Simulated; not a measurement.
Computed results, one entry a study.

```cif
data_hf2mnbi3
_symmetry_space_group_name_H-M 'P-4m2'
_symmetry_Int_Tables_number 115
_cell_length_a 4.0951
_cell_length_b 4.0951
_cell_length_c 8.7573
_cell_angle_alpha 90.000
_cell_angle_beta 90.000
_cell_angle_gamma 90.000
_cell_volume 146.86
loop_
_atom_site_label
_atom_site_type_symbol
_atom_site_symmetry_multiplicity
_atom_site_Wyckoff_symbol
_atom_site_fract_x
_atom_site_fract_y
_atom_site_fract_z
_atom_site_occupancy
Bi1 Bi 1 a 0.00000 0.00000 0.00000 1
Bi2 Bi 2 g 0.00000 0.50000 0.62762 1
Hf1 Hf 2 g 0.00000 0.50000 0.26099 1
Mn1 Mn 1 b 0.50000 0.50000 0.00000 1
_calc_subject 'A hypothetical structure for Hf2MnBi3'
_calc_method 'DFT, PBE, plane-wave PAW, files of the set soft_1, scalar-relativistic, ferromagnetic start, cell and ions relaxed at zero pressure; PAW set soft_1 (and 1 further level or step)'
_calc_program 'unnamed code'
_calc_settings_of_one_run 'cutoff 420 eV, 7×7×3 k-mesh, Fermi-Dirac occupations, smearing width 0.05 eV, collinear spin, PAW set soft 1, starting moments 0 0 0 0 0 4 μB'
_calc_cost '2 runs, 2.1 min in all on 4 threads of Arm Neoverse V2, shared host (the runs of this entry)'
_calc_notes 'The run is spin-polarised, with a total moment of 3.74 μB a cell (absolute 4.46). Bands cross the Fermi level, so it is a metal or semimetal at this level. Spin-orbit coupling is left out, which can matter for elements this heavy.'
_calc_space_group_relaxed 'P-4m2'
_calc_conventional_cell 'a = 4.095, b = 4.095, c = 8.757 Å; α = 90.0°, β = 90.0°, γ = 90.0°'
_calc_volume_per_atom '24.48 Å³ (guess 22.95)'
_calc_total_moment '3.74 μB in the cell of 6 atoms'
```

[Logs are printed without paths, hosts, clocks, repeated set-up lines and the standing remarks that a program may print on its own settings, such as how far it seeks lower states.]

[Hosts, paths, dates, database ids (printed as entryN), source tags and the programs' standing remarks are cut or masked in the printed files.]
